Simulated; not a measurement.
# MoGe2N4 monolayer in a perpendicular field

Aim: how the MoGe2N4 monolayer screens a field along its normal, and what the field does to its bands. A positive field points along +c.

Calculated with an electronic-structure code; plane-wave DFT, r2SCAN-D4, built-in PAW, in the first sound run; inputs show where later runs differ.

Most raw output is cut from this account.

## 1. Starting point

The cell holds 7 atoms: 4 N, 2 Ge and 1 Mo. Its edges and angles: a = 3.020 Å, b = 3.020 Å, c = 45.209 Å, α = 90.0°, β = 90.0°, γ = 120.0°. Vacuum lies along c.

Structure file:

```xyz
7
Lattice="3.0200 0.0000 0.0000 -1.5100 2.6154 0.0000 0.0000 0.0000 45.2091" Properties=species:S:1:pos:R:3
N     0.0000    0.0000   19.0500
Ge    0.0000    1.7436   19.6378
N     0.0000    1.7436   21.4778
Mo    0.0000    0.0000   22.6045
N     0.0000    1.7436   23.7313
Ge    0.0000    1.7436   25.5713
N     0.0000    0.0000   26.1591
```

## 2. Relaxation

The starting cell is a guess, so the in-plane lattice and the atoms are relaxed first, with the slab cut off from its images along the normal.

Input file input.yaml:

```yaml
crystal:
  lattice:
    - [3.02, 0.0, 0.0]
    - [-1.51, 2.6153967194, 0.0]
    - [0.0, 0.0, 45.209096681]
  atoms:
    - { symbol: "N", position: [0.0, 0.0, 0.4213753735] }
    - { symbol: Ge, position: [0.3333333333, 0.6666666667, 0.4343763881] }
    - { symbol: "N", position: [0.3333333333, 0.6666666667, 0.4750761617] }
    - { symbol: Mo, position: [0.0, 0.0, 0.5] }
    - { symbol: "N", position: [0.3333333333, 0.6666666667, 0.5249238383] }
    - { symbol: Ge, position: [0.3333333333, 0.6666666667, 0.5656236119] }
    - { symbol: "N", position: [0.0, 0.0, 0.5786246265] }
  periodic: [true, true, false]
kpoints:
  mp_grid: { grid: [12, 12, 1] }
hamiltonian:
  xc: r2scan
  dispersion: d4
scf:
  occupations: { method: fermi_dirac, width: 0.05 }
  convergence: { dr2_threshold: 1.0e-09 }
relax:
  f_tol: 0.004
  max_steps: 90
  cell: {}
output:
  write_potential: true
  write_density: true
  volumetric_format: npy
```

On the command line:

```
$ dft run input.yaml --threads 8 --pin off --max-ram 12288MiB --backend cpu --events-out ev --progress --plain --runs-dir out
```

Run time: 46 s. Hardware: 8 threads of INTEL XEON PLATINUM 8581C at 2.30GHz (Emerald Rapids), shared host; peak memory 1.9 GiB.

Relaxation path:

```csv
step,energy less that of the first step (eV),largest force component (eV/Å),volume (Å³)
1,0.0000,1.8165,357.08
2,-0.2087,0.9067,344.95
3,-0.2591,0.1919,348.93
4,-0.2600,0.1072,349.12
5,-0.2605,0.0048,348.90
6,-0.2605,0.0032,348.85
7*,-0.2595,0.0032,348.85
```

Relaxation steps marked * repeat the geometry before them on a plane-wave basis chosen anew for their cell, so energy and pressure can jump there.

The run keeps the 12 symmetry operations that it works with, so distortions that break them were not tested.

```csv
cell as run,before,after,change
a (Å),3.020,2.985,-1.2 %
b (Å),3.020,2.985,-1.2 %
```

The atoms that moved most (Å, along periodic axes as changes of fractional coordinates times the final cell, across vacuum about the mean position):

```csv
atom,dx,dy,dz,length
N1,0.000,0.000,-0.131,0.131
N7,0.000,0.000,0.131,0.131
Ge2,0.000,0.000,-0.109,0.109
Ge6,0.000,0.000,0.109,0.109
N5,0.000,0.000,0.089,0.089
N3,0.000,0.000,-0.089,0.089
```

Final coordinates:

```cif
data_structure
_symmetry_space_group_name_H-M 'P 1'
_symmetry_Int_Tables_number 1
_cell_length_a 2.9850
_cell_length_b 2.9850
_cell_length_c 45.2091
_cell_angle_alpha 90.000
_cell_angle_beta 90.000
_cell_angle_gamma 120.000
_cell_volume 348.85
loop_
_atom_site_label
_atom_site_type_symbol
_atom_site_fract_x
_atom_site_fract_y
_atom_site_fract_z
_atom_site_occupancy
N1 N 0.00000 0.00000 0.41848 1
Ge2 Ge 0.33333 0.66667 0.43196 1
N3 N 0.33333 0.66667 0.47311 1
Mo4 Mo 0.00000 0.00000 0.50000 1
N5 N 0.33333 0.66667 0.52689 1
Ge6 Ge 0.33333 0.66667 0.56804 1
N7 N 0.00000 0.00000 0.58152 1
```

The lattice constant a goes from 3.020 to 2.985 Å.

## 3. Atoms held, field 0

A sawtooth potential applies the field, turning back in the middle of the vacuum. With the dipole correction the typed value is the field outside the slab. The induced dipole is small, so the SCF threshold is tight.

The cell differs from the one that the last finished run ended in (c 45.209 → 25.370 Å).

Input file input.yaml:

```yaml
crystal:
  lattice:
    - [2.9849887572, 0.0, 0.0]
    - [-1.4924943786, 2.5850760938, 0.0]
    - [0.0, 0.0, 25.3704720722]
  atoms:
    - { symbol: "N", position: [0.0, 0.0, 0.3547431035] }
    - { symbol: Ge, position: [0.3333333333, 0.6666666667, 0.3787617591] }
    - { symbol: "N", position: [0.3333333333, 0.6666666667, 0.4520760759] }
    - { symbol: Mo, position: [0.0, 0.0, 0.5] }
    - { symbol: "N", position: [0.3333333333, 0.6666666667, 0.5479239241] }
    - { symbol: Ge, position: [0.3333333333, 0.6666666667, 0.6212382409] }
    - { symbol: "N", position: [0.0, 0.0, 0.6452568965] }
kpoints:
  mp_grid: { grid: [18, 18, 1] }
  band_path:
    path: [[0, 0, 0], [0.5, 0, 0], [0.33333333, 0.33333333, 0], [0, 0, 0]]
    npoints: 16
hamiltonian:
  xc: r2scan
  dispersion: d4
scf:
  occupations: { method: fermi_dirac, width: 0.05 }
  convergence: { dr2_threshold: 1.0e-10 }
efield:
  axis: 3
  dipole_correction: true
  ramp_position: 0.97
  ramp_width: 0.06
  amplitude: 0
output:
  dos: { projected: true, e_range: [-6, 5] }
  bader: true
  write_potential: true
  write_density: true
  volumetric_format: npy
  elf: true
```

It took 16 s on 8 threads; peak memory 1.3 GiB; 2 min of CPU time.

This step gave:

```yaml
dipole_along_the_normal: -5.74e-7 e·Å
gap_along_the_path: 1.333 eV
smallest_direct_gap_along_the_path: 1.946 eV
ionisation_energy_upper_face: 5.707 eV
electron_affinity_upper_face: 4.374 eV
gap_the_smaller_of_path_and_mesh: 1.333 eV
```

Running mean over a fixed 2.5 Å (it still follows the layers) of the planar mean; the ramp of the sawtooth is left out. The electron's electrostatic potential energy less the Fermi level by z:

z (Å), electron's electrostatic potential energy less the Fermi level (eV) and a bar from the least value:
```
      3.5        5.0 ##############################
      4.0        5.0 ##############################
      4.5        5.0 ##############################
      5.0        5.0 ##############################
      5.5        5.0 ##############################
      6.0        5.0 ##############################
      6.5        4.9 ##############################
      7.0        4.7 #############################
      7.5        3.1 ###########################
      8.0       -1.0 ####################
      8.5       -5.2 ##############
      9.0       -8.3 #########
      9.5       -9.5 #######
     10.0       -9.5 #######
     10.5       -8.1 #########
     11.0       -7.2 ###########
     11.5       -9.2 #######
     12.0      -12.4 ##
     12.5      -13.9 
     13.0      -13.7 
     13.5      -11.6 ####
     14.0       -8.4 #########
     14.5       -7.2 ###########
     15.0       -8.6 ########
     15.5       -9.6 #######
     16.0       -9.4 #######
     16.5       -7.7 ##########
     17.0       -4.2 ###############
     17.5        0.2 ######################
     18.0        3.7 ############################
     18.5        4.8 ##############################
     19.0        5.0 ##############################
     19.5        5.0 ##############################
     20.0        5.0 ##############################
     20.5        5.0 ##############################
     21.0        5.0 ##############################
     21.5        5.0 ##############################
     22.0        5.0 ##############################
```

The density of states has structure finer than the step of the table below, so its rows give means over 0.25 eV, whole bins alone (the curve runs from -6 to 2.63 eV). Peaks (eV: height): -5.970: 6.76, -4.100: 12.5, -3.710: 8.41, -3.190: 7.68, -1.780: 8.01, 1.800: 25.5, 2.130: 12.8.

The density of states by energy, zero at the Fermi level of the run, which the smearing sets inside the gap; means over each step:

energy (eV), density of states (states/eV a cell) and a bar:
```
    -5.75        4.6 #####################
    -5.50        3.6 ################
    -5.25        2.6 ############
    -5.00        2.8 ############
    -4.75        2.2 ##########
    -4.50        2.6 ############
    -4.25        5.2 #######################
    -4.00        6.4 ############################
    -3.75        5.4 ########################
    -3.50        3.9 ##################
    -3.25        6.2 ############################
    -3.00        3.0 #############
    -2.75        1.9 ########
    -2.50        1.3 ######
    -2.25        0.0 
    -2.00        1.0 #####
    -1.75        4.4 ####################
    -1.50        1.3 ######
    -1.25        0.5 ##
    -1.00        0.4 ##
    -0.75        0.6 ##
    -0.50        0.0 
    -0.25        0.0 
     0.00        0.0 
     0.25        0.0 
     0.50        0.0 
     0.75        0.3 #
     1.00        0.4 ##
     1.25        0.6 ###
     1.50        0.9 ####
     1.75        6.7 ##############################
     2.00        2.3 ##########
     2.25        6.0 ###########################
     2.50        3.2 ##############
```

Projected DOS per atom over height of the atomic layer and energy from the Fermi level. Layers: N Ge N Mo N Ge N from below.

Ten even steps from '0' (0.00 states/eV) to '9' (2.61 states/eV), each cell a mean:
```
0117110
0019100
0017100
0001000
0001000
0000000
0000000
0000000
0000000
0001000
0003000
0009000
0000000
1010101
4030304
3031303
3042403
3042403
1011101
1012101
2012102
3133313
```
Columns: height of the atomic layer (Å) from 9 to 16.4 (not evenly spaced); rows upwards: energy from the Fermi level (eV) from -5.96 to 2.59.

The electronic bands at the labelled points (eV, zero at the Fermi level of the run, which the smearing sets inside the gap):

```csv
point,band 28,band 29,band 30,band 31,band 32,band 33,band 34,band 35
Γ,-3.36,-3.36,-2.70,-0.73,2.06,2.11,2.38,2.38
halfway,-4.01,-3.96,-2.87,-1.61,1.77,2.12,2.26,3.65
M,-3.40,-3.36,-2.96,-1.77,1.93,2.13,2.48,2.76
halfway,-3.82,-3.24,-2.94,-1.66,1.33,2.52,3.36,3.60
K,-4.61,-3.17,-2.56,-1.32,0.63,2.91,3.23,3.74
halfway,-3.65,-3.51,-2.96,-1.82,1.80,2.19,2.43,3.90
Γ,-3.36,-3.36,-2.70,-0.73,2.06,2.11,2.38,2.38
```

ELF in the ca plane at fractional y = 0.667, with atoms of Ge and N within 0.2 Å of it. It is the smooth field of the valence electrons, not physical close to the nuclei.

Values, 5 rows by 16 columns, each cell a mean:
```
0.00 0.00 0.01 0.16 0.59 0.58 0.13 0.13 0.32 0.17 0.10 0.30 0.64 0.44 0.05 0.00
0.00 0.00 0.00 0.09 0.45 0.46 0.23 0.49 0.25 0.34 0.39 0.28 0.53 0.30 0.03 0.00
0.00 0.00 0.00 0.01 0.16 0.13 0.43 0.67 0.40 0.61 0.68 0.18 0.19 0.08 0.00 0.00
0.00 0.00 0.00 0.01 0.14 0.07 0.43 0.51 0.42 0.56 0.62 0.15 0.14 0.06 0.00 0.00
0.00 0.00 0.00 0.05 0.33 0.35 0.32 0.68 0.27 0.48 0.57 0.26 0.41 0.20 0.01 0.00
```
Columns run along c (16.0 Å, from fractional 0.16 to 0.79 of the cell), rows up along a (3.0 Å). Atoms in or near the plane, at fractional coordinates: Ge at (0.38, 0.33), N at (0.45, 0.33), N at (0.55, 0.33), Ge at (0.62, 0.33).

Electrostatic potential energy in the ca plane at fractional y = 0.667, with atoms of Ge and N within 0.2 Å of it. With pseudopotentials it is smooth inside the atoms' cores, unlike the true potential.

Ten even steps from '0' (-44 eV) to '9' (7 eV), each cell a mean:
```
99999999999999999999988888999864468999888889
99999999999999999999988888999864468999888889
99999999999999999999986678998876678898866789
99999999999999999999863236864578875468532368
99999999999999999999731014610168850026310148
99999999999999999999731014610168850026310148
99999999999999999999852236753578874367522368
99999999999999999999976568898876678898765689
```
Columns run along c (16.0 Å, from fractional 0.05 to 0.68 of the cell; values clipped at the 3rd and 97th percentile), rows up along a (3.0 Å). Atoms in or near the plane, at fractional coordinates: Ge at (0.38, 0.33), N at (0.45, 0.33), N at (0.55, 0.33), Ge at (0.62, 0.33).

Valence density in the ca plane at fractional y = 0.667, with atoms of Ge and N within 0.2 Å of it. It is the smooth field of the valence electrons, not physical close to the nuclei.

Ten steps, logarithmic in the rise over the least value, from '0' (0 e/Å³) to '9' (34 e/Å³), each cell a mean:
```
00000000000011211000011222110000122100000000
00000000000011211000011222100000122100000000
00000000000011221111121221111111221100000000
00000000000001354222332112333223542100000000
00000000000002698324553112454336973100000000
00000000000002698434553112454336983100000000
00000000000001354223442112343223542100000000
00000000000001221111221121221111221100000000
```
Columns run along c (16.0 Å, from fractional 0.16 to 0.79 of the cell), rows up along a (3.0 Å). Atoms in or near the plane, at fractional coordinates: Ge at (0.38, 0.33), N at (0.45, 0.33), N at (0.55, 0.33), Ge at (0.62, 0.33).

The gap is 1.33 eV, with the valence edge 5.71 eV and the conduction edge 4.37 eV under the upper vacuum level.

## 4. Atoms held, field 0.1 V/Å

Changes to input.yaml since step 3:

```diff
@@ -27,8 +27,6 @@
   dipole_correction: true
-  ramp_position: 0.97
-  ramp_width: 0.06
-  amplitude: 0
+  ramp_position: 0.9373
+  ramp_width: 0.1253
+  amplitude: 0.1
 output:
-  dos: { projected: true, e_range: [-6, 5] }
-  bader: true
   write_potential: true
@@ -36,2 +34 @@
   volumetric_format: npy
-  elf: true
```

It took 9.4 s on 8 threads; peak memory 1.3 GiB; 68 s of CPU time.

The dipole is 0.0347 e·Å, and the gap 1.333 eV.

## 5. Single point, field -0.1 V/Å

Changes to input.yaml since step 4:

```diff
@@ -29,3 +29,3 @@
   ramp_width: 0.1253
-  amplitude: 0.1
+  amplitude: -0.1
 output:
```

The job ended after 10 s (8 threads; peak memory 1.3 GiB; 74 s of CPU time).

The dipole is -0.0347 e·Å, and the gap 1.333 eV.

## 6. Single point, field 0.2 V/Å

Changes to input.yaml since step 5:

```diff
@@ -29,3 +29,3 @@
   ramp_width: 0.1253
-  amplitude: -0.1
+  amplitude: 0.2
 output:
```

Run time: 10 s. Hardware: 8 threads; peak memory 1.3 GiB; 74 s of CPU time.

The dipole is 0.0694 e·Å, and the gap 1.333 eV.

## 7. Atoms held, field -0.2 V/Å

Changes to input.yaml since step 6:

```diff
@@ -29,3 +29,3 @@
   ramp_width: 0.1253
-  amplitude: 0.2
+  amplitude: -0.2
 output:
```

Elapsed: 9.9 s, on 8 threads; peak memory 1.3 GiB.

The dipole is -0.0694 e·Å, and the gap 1.333 eV.

## 8. Single point, field 0.35 V/Å

Changes to input.yaml since step 7:

```diff
@@ -27,6 +27,8 @@
   dipole_correction: true
-  ramp_position: 0.9373
-  ramp_width: 0.1253
-  amplitude: -0.2
+  ramp_position: 0.9142
+  ramp_width: 0.1715
+  amplitude: 0.35
 output:
+  dos: { projected: true, e_range: [-6, 5] }
+  bader: true
   write_potential: true
@@ -34 +36,2 @@
   volumetric_format: npy
+  elf: true
```

Wall time 16 s (8 threads); peak memory 1.3 GiB.

The dipole is 0.122 e·Å, and the gap 1.332 eV.

## 9. Response, atoms held

This step: plane-wave DFT, r2SCAN-D4, built-in PAW; response to a field along the normal, atoms held.

The dipoles give the slope, and the difference of two potentials shows where the field is screened.

Numbers from this step:

```yaml
equivalent_conductor_thickness_p_eps_0ae: 8.140 Å
distance_between_the_outer_atoms: 7.370 Å
```

The dipole of the cell by applied field:

```csv
applied field (V/Å),dipole of the cell (e·Å)
-0.200,-0.0694
-0.100,-0.0347
0.000,-5.7e-7
0.100,0.0347
0.200,0.0694
0.350,0.122
```

Local field over the applied field, running mean. From the potentials at -0.1 and 0.1 V/Å; running mean over 2.5 Å. The local field over applied field by z:

z (Å), local field over applied field and a bar:
```
        5      0.999 ##############################
        6      0.986 ##############################
        7      0.879 ##########################
        8      0.579 ################
        9      0.275 #######
       10      0.164 ###
       11      0.143 ##
       12      0.086 #
       13      0.070 
       14      0.127 ##
       15      0.154 ###
       16      0.213 #####
       17      0.449 ############
       18      0.782 #######################
       19      0.966 #############################
       20      0.997 ##############################
       21      1.000 ##############################
```

The induced electron density oscillates, so the rows of the table below give means over windows of 1 Å about each position, cut where the curve ends. Its maxima inside the range that stand out by 2 % of the span (Å: e/Å³ per V/Å): 8.2: 0.00378, 9.2: 0.00186, 10.6: 0.00126, 11.5: 0.00188, 13.2: 4.6e-4, 14.3: 2.8e-4, 15.5: 0.00221, 16.5: -5.9e-4. Its minima: 8.9: 5.9e-4, 9.9: -0.00221, 11.1: -2.8e-4, 12.2: -4.6e-4, 13.9: -0.00188, 14.8: -0.00126, 16.1: -0.00186, 17.2: -0.00378.

Electrons, planar mean, per unit field. Table of induced electron density by z; means over each step:

```csv
z (Å),induced electron density (e/Å³ per V/Å)
5,5.5e-6
6,7.2e-5
7,7.4e-4
8,0.00303
9,0.00134
10,-9.1e-4
11,6.7e-4
12,2.0e-4
13,1.8e-4
14,-6.5e-4
15,-2.0e-5
16,-2.0e-4
17,-0.00277
18,-0.00149
19,-1.8e-4
20,-1.4e-5
21,-1.3e-6
```

The smaller of the gaps on the path and on the k-mesh, counted as 0 under 0.03 eV. The gap stays at 1.33 eV for applied field from -0.2 to 0.35 V/Å.

By hand: between -0.1 and 0.1 V/Å the dipole changes by 0.06942 e·Å, a slope of 0.3471 e·Å²/V. A perfect conductor of thickness t has p = ε₀AEt, so t = 180.95 × 0.3471 / 7.716 = 8.14 Å (e/ε₀ = 180.95 V·Å, A in Å²).

The induced dipole is that of a conductor 8.14 Å thick.

## 10. Same geometry, cutoff 420 eV, functional LDA

This step: plane-wave DFT, LDA, built-in PAW.

The geometry is kept and the functional is LDA; other changes against the main runs: SCF threshold 1.0e-10 → 1.0e-09 eV, cutoff 500 → 420, k-mesh 18×18×1 → 12×12×1 and no dispersion term, which doesn't act on the electrons.

Changes to input.yaml since step 8:

```diff
@@ -14,12 +14,8 @@
 kpoints:
-  mp_grid: { grid: [18, 18, 1] }
-  band_path:
-    path: [[0, 0, 0], [0.5, 0, 0], [0.33333333, 0.33333333, 0], [0, 0, 0]]
-    npoints: 16
+  mp_grid: { grid: [12, 12, 1] }
 hamiltonian:
-  xc: r2scan
-  dispersion: d4
+  xc: lda
 scf:
   occupations: { method: fermi_dirac, width: 0.05 }
-  convergence: { dr2_threshold: 1.0e-10 }
+  convergence: { dr2_threshold: 1.0e-09 }
 efield:
@@ -27,8 +23,6 @@
   dipole_correction: true
-  ramp_position: 0.9142
-  ramp_width: 0.1715
-  amplitude: 0.35
+  ramp_position: 0.9373
+  ramp_width: 0.1253
+  amplitude: 0.1
 output:
-  dos: { projected: true, e_range: [-6, 5] }
-  bader: true
   write_potential: true
@@ -36,2 +30 @@
   volumetric_format: npy
-  elf: true
```

Run time: 2.5 s. Hardware: 8 threads; peak memory 0.73 GiB.

Numbers from this step:

```yaml
dipole_along_the_normal: 0.03512 e·Å
```

The dipole is 0.0351 e·Å.

## 11. Same geometry, cutoff 420 eV, functional LDA (run 2)

The same run in the opposite field.

Changes to input.yaml since step 10:

```diff
@@ -25,3 +25,3 @@
   ramp_width: 0.1253
-  amplitude: 0.1
+  amplitude: -0.1
 output:
```

Run time: 2.6 s. Hardware: 8 threads; peak memory 0.71 GiB; 17 s of CPU time.

The dipole is -0.0351 e·Å.

## 12. Response at this level

This step: plane-wave DFT, LDA, built-in PAW; response to a field along the normal, atoms held.

The two signs of the field give the slope at this level.

This step gave:

- equivalent conductor thickness p/(ε₀AE): 8.237 Å

The induced dipole is that of a conductor 8.24 Å thick.

## 13. Same geometry, cutoff 420 eV, functional PBE

This step: plane-wave DFT, PBE, built-in PAW.

The geometry is kept and the functional is PBE; other changes against the main runs: SCF threshold 1.0e-10 → 1.0e-09 eV, cutoff 500 → 420, k-mesh 18×18×1 → 12×12×1 and no dispersion term, which doesn't act on the electrons.

Changes to input.yaml since step 11:

```diff
@@ -16,3 +16,3 @@
 hamiltonian:
-  xc: lda
+  xc: pbe
 scf:
@@ -25,3 +25,3 @@
   ramp_width: 0.1253
-  amplitude: -0.1
+  amplitude: 0.1
 output:
```

It took 2.6 s on 8 threads; peak memory 0.74 GiB; 18 s of CPU time.

The dipole is 0.0351 e·Å.

(Continued in part 2 of 2.)

[Logs are printed without paths, hosts, clocks, repeated set-up lines and the standing remarks that a program may print on its own settings, such as how far it seeks lower states.]

[Hosts, paths, dates, database ids (printed as entryN), source tags and the programs' standing remarks are cut or masked in the printed files.]

[Maps of the electrostatic potential energy from the program leave out the sawtooth potential of an applied field or a dipole correction, so their vacuum need not be flat; planar profiles and work functions include it.]

[The density of states shown here was stored with 400 of the rows of the run's finer table, so its peaks can read low, often by over a quarter, or be missed, and its means over a window can be off by a tenth or more.]
